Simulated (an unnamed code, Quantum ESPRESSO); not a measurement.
# Complex bands of CsBr, caesium chloride type, lattice constant set to 4.314 Å, part 3 of 3

Wanted: the complex band structure of CsBr, caesium chloride type, lattice constant set to 4.314 Å, as for a tunnel barrier.

Quantum ESPRESSO 7.5; plane-wave DFT, LDA, GBRV ultrasoft pseudopotentials; cross-check by the unnamed code with PAW datasets.

So far. Step 2 (Self-consistent run): The run needed 7 iterations to bring the estimated error under 1e-09 Ry.

The structure was built from a prototype and need not be the compound's stable phase.

## 4. Complex band structure, with nz1 = 3

Level of this step: complex band structure by pwcond; plane-wave DFT, LDA, GBRV ultrasoft pseudopotentials (Quantum ESPRESSO).

How much does a setting matter? One run is repeated with a change.

Contents of cbs.w.in:

```
&inputcond
  outdir = './out'
  prefixl = 'scf'
  band_file = 'cbs.w'
  ikind = 0
  ewind = 4.0
  epsproj = 1e-05
  nz1 = 3
  energy0 = 7.44
  denergy = -0.24
/
4
  0.00000000 0.00000000 1.00000000
  0.50000000 0.00000000 1.00000000
  0.50000000 0.50000000 1.00000000
  0.25000000 0.00000000 1.00000000
40
```

Launch:

```
$ OMP_NUM_THREADS=1 mpirun -n 2 pwcond.x -in cbs.w.in > cbs.w.out
```

Numbers of over 12 decimals in the logs are rounded to 6 here.

Log:

```text
[banner, memory and clock lines left out]
Program PWCOND v.7.5 starts
[citation notice left out]

[...]
./out/scf.save/

     IMPORTANT: XC functional enforced from input :
     Exchange-correlation= PZ
                           (   1   1   0   0   0   0   0)
     Any further DFT definition will be discarded
     Please, verify this is what you really want

     Reading collected, re-writing distributed wavefunctions

===== INPUT FILE containing the left lead =====

     GEOMETRY:

     lattice parameter (alat)  =       8.1523  a.u.
     the volume                =     541.7975 (a.u.)^3
     the cross section         =      66.4596 (a.u.)^2
     l of the unit cell        =       1.0000 (alat)
     number of atoms/cell      =            2
     number of atomic types    =            2

     crystal axes: (cart. coord. in units of alat)
               a(1) = (  1.0000  0.0000  0.0000 )
               a(2) = (  0.0000  1.0000  0.0000 )
               a(3) = (  0.0000  0.0000  1.0000 )

   Cartesian axes

     site n.     atom                  positions (alat units)
          1        Cs     tau(  1)=(  0.0000  0.0000  1.0000  )
          2        Br     tau(  2)=(  0.5000  0.5000  0.5000  )

     nr1s                      =           36
     nr2s                      =           36
     nr3s                      =           36
     nr1sx                     =           36
     nr2sx                     =           36
     nr3sx                     =           36
     nr1                       =           40
     nr2                       =           40
     nr3                       =           40
     nr1x                      =           40
     nr2x                      =           40
     nr3x                      =           40

 _______________________________
  Radii of nonlocal spheres:

     type       ibeta     ang. mom.          radius (alat units)
       Cs         1         0                    0.2842
       Cs         2         0                    0.2842
       Cs         3         1                    0.2842
       Cs         4         1                    0.2842
       Cs         5         2                    0.2842
       Cs         6         2                    0.2842
       Br         1         0                    0.2467
       Br         2         0                    0.2467
       Br         3         1                    0.2467
       Br         4         1                    0.2467
       Br         5         2                    0.2467
       Br         6         2                    0.2467
----- General information -----

----- Complex band structure calculation -----

     nrx                       =           36
     nry                       =           36
     nz1                       =            3

     energy0               =         7.4E+00
     denergy               =        -2.4E-01
     nenergy               =         40
     ecut2d                =         4.0E+01
     ewind                 =         4.0E+00
     epsproj               =         1.0E-05

     number of k_|| points=    4
                       cryst. coord.
        k(    1) = (   0.0000000   0.0000000), wk =   0.2500000
        k(    2) = (   0.5000000   0.0000000), wk =   0.2500000
        k(    3) = (   0.5000000   0.5000000), wk =   0.2500000
        k(    4) = (   0.2500000   0.0000000), wk =   0.2500000
----- Information about left lead -----

     nocros                   =           18
     noins                    =           18
     norb                     =           54
     norbf                    =           54
     nrz                      =           36

      iorb      type   ibeta   ang. mom.   m       position (alat)
        1        1       1        0        1   taunew(   1)=(  0.0000  0.0000  0.0000)
        2        1       2        0        1   taunew(   2)=(  0.0000  0.0000  0.0000)
[...]
54        1       6        2        5   taunew(  54)=(  0.0000  0.0000  1.0000)
    k slab    z(k)  z(k+1)     crossing(iorb=1,norb)
    1   0.0000 0.0278 0.0278   111111111111111111000000000000000000000000000000000000
    2   0.0278 0.0556 0.0278   111111111111111111000000000000000000000000000000000000
[...]
36   0.9722 1.0000 0.0278   000000000000000000000000000000000000111111111111111111
 ngper, shell number =          213          31
 ngper, n2d =          213         121
---  E-Ef =    7.4400000  k =    0.0000000   0.0000000
---  ie =          1  ik =          1
 Nchannels of the left tip =            0
 Right moving states:
   k1(2pi/a)   k2(2pi/a)   E-Ef (eV)
 Left moving states:
   k1(2pi/a)   k2(2pi/a)   E-Ef (eV)

---  E-Ef =    7.2000000  k =    0.0000000   0.0000000
---  ie =          2  ik =          1
 Nchannels of the left tip =            1
 Right moving states:
   k1(2pi/a)   k2(2pi/a)   E-Ef (eV)
   0.4209282   0.0000000   7.2000000
 Left moving states:
   k1(2pi/a)   k2(2pi/a)   E-Ef (eV)
  -0.4209283   0.0000000   7.2000000
[... further energies and points left out ...]
---  E-Ef =   -1.6800000  k =    0.2500000   0.0000000
---  ie =         39  ik =          4
 Nchannels of the left tip =            0
 Right moving states:
   k1(2pi/a)   k2(2pi/a)   E-Ef (eV)
 Left moving states:
   k1(2pi/a)   k2(2pi/a)   E-Ef (eV)

---  E-Ef =   -1.9200000  k =    0.2500000   0.0000000
---  ie =         40  ik =          4
 Nchannels of the left tip =            0
 Right moving states:
   k1(2pi/a)   k2(2pi/a)   E-Ef (eV)
 Left moving states:
   k1(2pi/a)   k2(2pi/a)   E-Ef (eV)

[...]
```

The changed values were drawn from a wide range, not chosen for quality; the comparison shows what they did here together.

Beside the run it was changed from:

| quantity | this run | unchanged run | difference |
| --- | --- | --- | --- |
| peak of the smallest κ at the zone centre (Å⁻¹) | 0.293 | 0.293 | 0 |
| peak of the smallest κ at (1/2, 0) (Å⁻¹) | 0.508 | 0.508 | 0 |
| peak of the smallest κ at (1/2, 1/2) (Å⁻¹) | 0.343 | 0.343 | 0 |

The physical values in this table stay within 0.05 %.

## 5. Cross-check with the unnamed code

A second code with its own PAW datasets, on the same atoms.

Level of this step: plane-wave DFT, LDA, unnamed-code PAW (unnamed code).

Contents of input.yaml:

```yaml
crystal:
  lattice:
    - [4.314, 0.0, 0.0]
    - [0.0, 4.314, 0.0]
    - [0.0, 0.0, 4.314]
  atoms:
    - { symbol: Cs, position: [0.0, 0.0, 0.0] }
    - { symbol: Br, position: [0.5, 0.5, 0.5] }
kpoints:
  mp_grid: { grid: [6, 6, 6] }
hamiltonian:
  xc: lda
scf:
  occupations: { method: fixed }
  convergence: { dr2_threshold: 1.0e-09 }
output:
  transmission:
    leads: [[0, 0]]
    kpoints: [[0, 0], [0.5, 0], [0.5, 0.5], [0.25, 0]]
    e_range: [-1.92, 7.44]
    de: 0.24
```

Launch:

```
$ dft run input.yaml --threads 2 --pin off --max-ram 4096MiB --backend cpu --events-out ev --progress --plain --runs-dir out
```

Log:

```text
Engine: dft, x86_64-unknown-linux-gnu
Pseudopotentials: kind: paw
Pseudopotential: Cs, paw, valence charge 9, recommended cutoff 420 eV (normal), Cs.paw
Pseudopotential: Br, paw, valence charge 7, recommended cutoff 420 eV (normal), Br.paw
Functional definition: SPW92
  exchange = slater_x
  correlation = pw_c
Crystal: 2 atoms, lattice volume = 80.286 Å³
Basis set: ecut = 420 eV, 1551 PW (Γ)
Bands: 12, of which v1, the nominal top of the filled ones, is band 8 counted from 1 (7 counted from 0)
Symmetry: 48 space group operations
Space group: Pm-3m (ITA 221), of the structure as read, at distance tolerance 4.3e-5 Å
k-points: 20 of 216
Non-local potential: Cs, projectors of the file, l = 0: 3, l = 1: 2, l = 2: 2, l = 3: 2
Non-local potential: Br, projectors of the file, l = 0: 2, l = 1: 2, l = 2: 2
PAW form: soft (Blöchl's): semilocal exchange-correlation on the pseudo side does not see the compensation charge
PAW frozen core: Cs, regenerated for the run's functional, and the local potential with it (the file was generated under x = pbe(κ = 0.804, μ = 0.219515), c = pbe(β = 0.066725))
PAW frozen core: Br, regenerated for the run's functional, and the local potential with it (the file was generated under x = pbe(κ = 0.804, μ = 0.219515), c = pbe(β = 0.066725))
PAW one-centre angular grid: Cs, 194 points (default); XC on 64 Gauss nodes
PAW one-centre angular grid: Br, 110 points (default); XC on 64 Gauss nodes
Initial density: superposition of atomic densities (neutral atoms: chi_scale 0, normalization atom), corrected by the library's trained network
Initial wavefunctions: pseudopotential atomic-orbital guess
Functional: x = slater, c = lda
SCF iter   1: F=—  HF=-8202.322322 eV  |F-HF|=—  |Δ(HF+E_count)|=         —  Δρ=3.73e-3  dr2=8.80e-3  ethr=1.77e-3  ⟨swp⟩=6.0  Hψ=1369  notcnv=0  defer=33
preconditioner: auto → Resta (q_TF=auto, 2.085 Å⁻¹)  ε∞=2.8  [insulator: Δε(μ)=4.010 eV  Ē_g=11.485 eV  n_scr=18 (ndim 8)  ℏωp=15.5 eV  f_vac=0.000  ε∞_Penn≈2.8]
SCF iter   2: F=—  HF=-8202.321008 eV  |F-HF|=—  |Δ(HF+E_count)|=   1.31e-3  Δρ=2.08e-3  dr2=2.76e-3  ethr=5.50e-5  ⟨swp⟩=1.9  Hψ=473  notcnv=0  defer=36
SCF iter   3: F=—  HF=-8202.320608 eV  |F-HF|=—  |Δ(HF+E_count)|=   4.00e-4  Δρ=1.74e-4  dr2=2.44e-5  ethr=1.72e-5  ⟨swp⟩=2.5  Hψ=379  notcnv=0  defer=36
SCF iter   4: F=—  HF=-8202.320611 eV  |F-HF|=—  |Δ(HF+E_count)|=   2.82e-6  Δρ=4.24e-5  dr2=2.18e-6  ethr=1.52e-7  ⟨swp⟩=2.1  Hψ=396  notcnv=0  defer=25
SCF iter   5: F=—  HF=-8202.320606 eV  |F-HF|=—  |Δ(HF+E_count)|=   5.08e-6  Δρ=1.22e-5  dr2=1.39e-7  ethr=1.36e-8  ⟨swp⟩=2.0  Hψ=385  notcnv=0
SCF iter   6: F=—  HF=-8202.320605 eV  |F-HF|=—  |Δ(HF+E_count)|=   1.19e-6  Δρ=2.01e-6  dr2=3.43e-9  ethr=8.68e-10  ⟨swp⟩=2.0  Hψ=372  notcnv=0
SCF iter   7: F=-8202.320605 eV  HF=-8202.320605 eV  |F-HF|=8.55e-11  |Δ(HF+E_count)|=   2.27e-9  Δρ=3.11e-7  dr2=9.96e-11  ethr=6.25e-12  ⟨swp⟩=5.0  Hψ=1061  notcnv=0
SCF 1 converged in 7 iterations: F = -8202.320605 eV  dr2 = 9.96e-11
  greatest PAW one-centre occupation: 0.928 electrons in one spin orbital (limit 2), on the Cs atom at site 0 (counted from 0), in its partial waves of l = 0
transmission: 7 of 28 steps passed
transmission: 14 of 28 steps passed
transmission: 21 of 28 steps passed
transmission: 28 of 28 steps passed
SCF converged after 7 iterations
Free energy (F): -8202.320605 eV
Harris-Foulkes:  -8202.320605 eV  (|F-HF|=8.55e-11)
Internal energy: -8202.320605 eV  (E = F + TS)
E sigma→0 (E₀):  -8202.320605 eV
Fermi energy:    2.638639 eV
--- Per-component energies (eV) ---
  E_band       = -64.391329
  E_kinetic    = 276.686194
  E_local      = -424.681740  (includes V_loc(G=0)·N_el)
  E_nonlocal   = 104.183261
  E_hartree    = 123.599221
  E_xc         = -434.803716
  E_vxc        = -232.484619  (∫ρ·V_xc dr)
  E_paw        = -7063.556631  (= ΣΔE_a)
  E_vpaw       = -35.292855  (= ΣTr[D̂ρ^β])
  E_aug_tail   = -0.000002  (compensation charges beyond the density's cutoff)
  E_ewald      = -784.224260
  E_core_change = 0.477068  (= ΣΔE_core)
  E_smearing   = -0.000000  (= −TS)
  E_closure    = -0.000000  (closes the sum)
  Σ components = -8202.320605   (vs F -8202.320605, Δ=0.00e0)
--- Band table (eV; the first three rows and the last of 20) ---
  k-point 0: bands = [... 4 lower, -3.6929, 2.6359, 2.6359, 2.6359, 6.6990, 7.3530, 7.3530, 11.6574]
  k-point 1: bands = [... 4 lower, -3.6673, 2.2098, 2.5872, 2.5872, 7.3661, 7.5272, 7.9491, 11.4692]
  k-point 2: bands = [... 4 lower, -3.6147, 1.5575, 2.4862, 2.4862, 7.9918, 8.7267, 9.2815, 11.3127]
  k-point 19: bands = [... 4 lower, -4.0994, 1.4628, 1.4628, 1.4628, 10.7444, 10.7444, 10.7444, 11.4324]
--- Transmission ---
  basis      : 161 plane waves across, 7 finite elements along
  points     : 4, as listed
  energies   : 40 from -1.920000 to 7.440000 eV about the Fermi level, 0.240000 eV apart; the leads are filled to 2.030192 eV, and channels, transmission and decay are at 1.920000 eV
  crystal 0  : Cs1Br1, at the sites [0, 0], period 4.3140 Å: whole cells are its period
    offset         : up to 0.0000 Å between an atom of the period and one for which it stands
    channels       : 0.000000e0 a spin
    conductance    : none, the energies end too early or step too widely for 300 K: set another output.transmission.e_range or a lower de, or, where they end at an eighth of basis.ecutwfc, a higher one
    slowest decay  : 0.2934 /Å at (0.0000, 0.0000)
```

Run time: 22 s. Hardware: 2 threads; peak memory 0.49 GiB; 30 s of CPU time.

Read from the output:

- free energy: -8202.3206 eV
- gap by band count: 4.060 eV
- symmetry operations: 48
- slowest decay at the grid energy nearest mid-gap: 0.2934 Å⁻¹
- peak of the smallest κ at the zone centre: 0.2934 Å⁻¹
- peak of the smallest κ at (1/2, 0): 0.5088 Å⁻¹
- peak of the smallest κ at (1/2, 1/2): 0.3426 Å⁻¹
- peak of the smallest κ at (1/4, 0): 0.4240 Å⁻¹
- valence top, on the run's zero: 2.639 eV

K across = (0, 0) in the cell's reciprocal vectors; values within 0.0025 1/Å of each other count once, columns are sorted by size at each energy, a dash where no further value was kept. Table of Im kz of the slowest decaying states by energy, zero at the highest filled level of the SCF mesh:

| energy (eV) | decay 1 (Å⁻¹) | decay 2 (Å⁻¹) | decay 3 (Å⁻¹) |
| --- | --- | --- | --- |
| -1.92 | 0.332 | 0.612 | 0.766 |
| -1.68 | 0.256 | 0.609 | 0.740 |
| -1.20 | 0.599 | 0.670 | 1.31 |
| -0.96 | 0.593 | 0.620 | 1.28 |
| -0.72 | 0.552 | 0.587 | 1.25 |
| -0.24 | 0.183 | 0.571 | 1.20 |
| 0.00 | 0.0177 | 0.0555 | 0.562 |
| 0.24 | 0.155 | 0.461 | 0.552 |
| 0.72 | 0.240 | 0.530 | 0.731 |
| 0.96 | 0.263 | 0.518 | 0.891 |
| 1.20 | 0.278 | 0.505 | 0.901 |
| 1.68 | 0.292 | 0.476 | 0.908 |
| 1.92 | 0.293 | 0.460 | 0.907 |
| 2.16 | 0.291 | 0.443 | 0.874 |
| 2.64 | 0.274 | 0.405 | 0.791 |
| 2.88 | 0.259 | 0.383 | 0.746 |
| 3.36 | 0.214 | 0.334 | 0.646 |
| 3.60 | 0.179 | 0.305 | 0.588 |
| 3.84 | 0.127 | 0.273 | 0.523 |
| 4.32 | 0.187 | 0.356 | 0.818 |
| 4.56 | 0.118 | 0.225 | 0.803 |
| 4.80 | 0.787 | 1.15 | 1.17 |
| 5.28 | 0.752 | 1.10 | 1.11 |
| 5.52 | 0.732 | 1.07 | 1.08 |
| 5.76 | 0.0683 | 0.712 | 1.04 |
| 6.24 | 0.195 | 0.666 | 0.970 |
| 6.48 | 0.211 | 0.641 | 0.930 |
| 6.72 | 0.214 | 0.614 | 0.889 |
| 7.20 | 0.0931 | 0.191 | 0.553 |
| 7.44 | 0.0995 | 0.164 | 0.517 |

K across = (0, 0) in the cell's reciprocal vectors. Table of Re kz of states that move upwards by energy, zero at the highest filled level of the SCF mesh:

| energy (eV) | channel 1 (Å⁻¹) | channel 2 (Å⁻¹) | channel 3 (Å⁻¹) |
| --- | --- | --- | --- |
| -1.92 | - | - | - |
| -1.68 | - | - | - |
| -1.20 | -0.548 | - | - |
| -0.96 | -0.433 | - | - |
| -0.72 | -0.343 | - | - |
| -0.24 | -0.172 | - | - |
| 0.00 | - | - | - |
| 0.24 | - | - | - |
| 0.72 | - | - | - |
| 0.96 | - | - | - |
| 1.20 | - | - | - |
| 1.68 | - | - | - |
| 1.92 | - | - | - |
| 2.16 | - | - | - |
| 2.64 | - | - | - |
| 2.88 | - | - | - |
| 3.36 | - | - | - |
| 3.60 | - | - | - |
| 3.84 | - | - | - |
| 4.32 | 0.145 | - | - |
| 4.56 | 0.207 | - | - |
| 4.80 | 0.0893 | 0.169 | 0.257 |
| 5.28 | 0.236 | 0.346 | 0.452 |
| 5.52 | 0.286 | 0.387 | 0.563 |
| 5.76 | 0.331 | 0.429 | - |
| 6.24 | 0.415 | 0.513 | - |
| 6.48 | 0.457 | 0.559 | - |
| 6.72 | 0.500 | 0.613 | - |
| 7.20 | 0.611 | - | - |
| 7.44 | - | - | - |

K across = (1/2, 0) in the cell's reciprocal vectors; values within 0.0025 1/Å of each other count once, columns are sorted by size at each energy, a dash where no further value was kept. Im kz of the slowest decaying states against energy, zero at the highest filled level of the SCF mesh:

| energy (eV) | decay 1 (Å⁻¹) | decay 2 (Å⁻¹) | decay 3 (Å⁻¹) |
| --- | --- | --- | --- |
| -1.92 | 0.332 | 0.730 | 0.963 |
| -1.44 | 0.147 | 0.668 | 0.857 |
| -0.96 | 0.573 | 0.718 | 0.876 |
| -0.48 | 0.167 | 0.487 | 0.684 |
| -0.24 | 0.194 | 0.292 | 0.700 |
| 0.00 | 0.0079 | 0.267 | 0.363 |
| 0.24 | 0.356 | 0.409 | 0.412 |
| 0.72 | 0.440 | 0.473 | 0.576 |
| 1.20 | 0.480 | 0.504 | 0.642 |
| 1.68 | 0.500 | 0.516 | 0.631 |
| 2.16 | 0.509 | 0.512 | 0.594 |
| 2.64 | 0.494 | 0.509 | 0.555 |
| 2.88 | 0.481 | 0.507 | 0.536 |
| 3.36 | 0.444 | 0.494 | 0.499 |
| 3.84 | 0.391 | 0.448 | 0.455 |
| 4.32 | 0.313 | 0.377 | 0.395 |
| 4.80 | 0.176 | 0.268 | 0.332 |
| 5.28 | 0.246 | 0.415 | 0.511 |
| 5.76 | 0.380 | 0.449 | 0.458 |
| 6.00 | 0.121 | 0.360 | 0.411 |
| 6.48 | 0.151 | 0.311 | - |
| 6.96 | 0.141 | 0.145 | 0.248 |
| 7.44 | 0.0789 | 0.132 | 0.250 |

K across = (1/2, 1/2) in the cell's reciprocal vectors; values within 0.0025 1/Å of each other count once, columns are sorted by size at each energy, a dash where no further value was kept. Table of Im kz of the slowest decaying states by energy, zero at the highest filled level of the SCF mesh:

| energy (eV) | decay 1 (Å⁻¹) | decay 2 (Å⁻¹) | decay 3 (Å⁻¹) |
| --- | --- | --- | --- |
| -1.92 | 0.395 | 0.452 | 0.591 |
| -1.68 | 0.330 | 0.387 | 0.590 |
| -1.44 | 0.243 | 0.293 | 0.587 |
| -1.20 | 0.0747 | 0.0939 | 0.584 |
| -0.96 | 0.580 | 1.47 | - |
| -0.72 | 0.575 | 1.45 | - |
| -0.48 | 0.183 | 0.569 | 1.43 |
| -0.24 | 0.317 | 0.563 | 1.40 |
| 0.00 | 0.00367 | 0.394 | 0.555 |
| 0.24 | 0.171 | 0.449 | 0.547 |
| 0.72 | 0.266 | 0.525 | 0.529 |
| 0.96 | 0.293 | 0.519 | 0.553 |
| 1.20 | 0.312 | 0.507 | 0.577 |
| 1.44 | 0.325 | 0.495 | 0.597 |
| 1.68 | 0.334 | 0.482 | 0.615 |
| 1.92 | 0.340 | 0.468 | 0.631 |
| 2.16 | 0.343 | 0.453 | 0.645 |
| 2.40 | 0.342 | 0.437 | 0.657 |
| 2.64 | 0.340 | 0.419 | 0.669 |
| 2.88 | 0.335 | 0.400 | 0.680 |
| 3.12 | 0.327 | 0.379 | 0.691 |
| 3.36 | 0.317 | 0.357 | 0.703 |
| 3.60 | 0.304 | 0.332 | 0.717 |
| 3.84 | 0.288 | 0.304 | 0.739 |
| 4.08 | 0.269 | 0.272 | 0.787 |
| 4.32 | 0.235 | 0.246 | 0.768 |
| 4.56 | 0.189 | 0.217 | 0.749 |
| 4.80 | 0.127 | 0.180 | 0.727 |
| 5.28 | 0.679 | 1.41 | 1.42 |
| 5.52 | 0.652 | 1.38 | 1.39 |
| 5.76 | 0.622 | 1.36 | 1.37 |
| 6.00 | 0.589 | 1.33 | 1.34 |
| 6.24 | 0.551 | 1.31 | 1.31 |
| 6.48 | 0.507 | 1.28 | 1.28 |
| 6.72 | 0.452 | 1.25 | 1.39 |
| 6.96 | 0.245 | 0.495 | 1.22 |
| 7.20 | 0.517 | 1.19 | 1.20 |
| 7.44 | 0.523 | 1.16 | 1.17 |

K across = (1/4, 0) in the cell's reciprocal vectors; values within 0.0025 1/Å of each other count once, columns are sorted by size at each energy, a dash where no further value was kept. The Im kz of the slowest decaying states by energy, zero at the highest filled level of the SCF mesh:

| energy (eV) | decay 1 (Å⁻¹) | decay 2 (Å⁻¹) | decay 3 (Å⁻¹) |
| --- | --- | --- | --- |
| -1.92 | 0.516 | 0.624 | 0.881 |
| -1.68 | 0.496 | 0.585 | 0.866 |
| -1.44 | 0.468 | 0.536 | 0.848 |
| -1.20 | 0.363 | 0.425 | 0.572 |
| -0.96 | 0.0566 | 0.342 | 0.562 |
| -0.72 | 0.169 | 0.518 | 0.762 |
| -0.48 | 0.273 | 0.367 | 0.708 |
| -0.24 | 0.471 | 0.596 | 0.697 |
| 0.00 | 0.164 | 0.549 | 0.599 |
| 0.24 | 0.270 | 0.597 | 0.724 |
| 0.72 | 0.360 | 0.658 | 0.733 |
| 0.96 | 0.384 | 0.675 | 0.697 |
| 1.20 | 0.400 | 0.666 | 0.686 |
| 1.44 | 0.412 | 0.638 | 0.692 |
| 1.68 | 0.419 | 0.614 | 0.694 |
| 1.92 | 0.423 | 0.591 | 0.692 |
| 2.16 | 0.424 | 0.569 | 0.687 |
| 2.40 | 0.422 | 0.548 | 0.680 |
| 2.64 | 0.417 | 0.527 | 0.670 |
| 2.88 | 0.409 | 0.507 | 0.658 |
| 3.12 | 0.398 | 0.487 | 0.644 |
| 3.36 | 0.384 | 0.466 | 0.627 |
| 3.60 | 0.366 | 0.446 | 0.609 |
| 3.84 | 0.343 | 0.425 | 0.587 |
| 4.08 | 0.316 | 0.402 | 0.563 |
| 4.32 | 0.283 | 0.376 | 0.536 |
| 4.56 | 0.241 | 0.347 | 0.504 |
| 4.80 | 0.185 | 0.309 | 0.467 |
| 5.28 | 0.159 | 0.354 | 0.506 |
| 5.52 | 0.232 | 0.398 | 0.579 |
| 5.76 | 0.199 | 0.236 | 0.310 |
| 6.00 | 0.161 | 0.342 | 0.518 |
| 6.24 | 0.229 | 0.347 | 0.483 |
| 6.48 | 0.282 | 0.345 | 0.443 |
| 6.72 | 0.304 | 0.338 | 0.398 |
| 6.96 | 0.308 | 0.327 | 0.346 |
| 7.20 | 0.281 | 0.298 | 0.312 |
| 7.44 | 0.192 | 0.269 | 0.293 |

## 6. Worked from the printed numbers

T falls as exp(−2κd). With κ = 0.292 1/Å, 10 Å of barrier pass exp(−2 × 0.292 × 10) = 0.0029 of that channel, interfaces aside.

## 7. Outcome

```json
{
 "gap on the SCF mesh": "4.06 eV",
 "smallest κ at mid-gap among the four k points, at the zone centre": "0.292 Å⁻¹",
 "peak of the smallest κ in the stop band at the zone centre": "0.293 Å⁻¹",
 "peak of the smallest κ in the stop band at (1/2, 0)": "0.508 Å⁻¹",
 "peak of the smallest κ in the stop band at (1/2, 1/2)": "0.343 Å⁻¹",
 "peak of the smallest κ in the stop band at (1/4, 0)": "0.424 Å⁻¹",
 "energy of the peak at the zone centre, over the highest filled level": "1.92 eV",
 "peak at the zone centre by the unnamed code": "0.293 Å⁻¹"
}
```

With a gap of 4.06 eV on the mesh, the smallest κ at mid-gap among the four k points, at the zone centre is 0.292 Å⁻¹ (LDA, GBRV ultrasoft). For a barrier with the Fermi level at mid-gap the slowest state found, at the zone centre, loses a factor of ten in probability every 3.9 Å or so. Stop bands away from the zone centre are mostly wider than the gap, so their peaks can lie above the conduction bottom. At the zone centre pwcond's peak is 0.293 and the unnamed code's 0.293 1/Å, 0 % apart. A semilocal gap is too small, often by a third to a half and by more in narrow-gap crystals, so real barriers decay faster. Spin-orbit coupling is left out; depending on the atoms that carry the levels of interest, it can split and shift them by tens to hundreds of meV.

[Logs are printed without paths, hosts, clocks, repeated set-up lines and the standing remarks that a program may print on its own settings, such as how far it seeks lower states.]

[Hosts, paths, dates, database ids (printed as entryN), source tags and the programs' standing remarks are cut or masked in the printed files.]

[Maps of the electrostatic potential energy from the unnamed code leave out the sawtooth potential of an applied field or a dipole correction, so their vacuum need not be flat; planar profiles and work functions include it.]
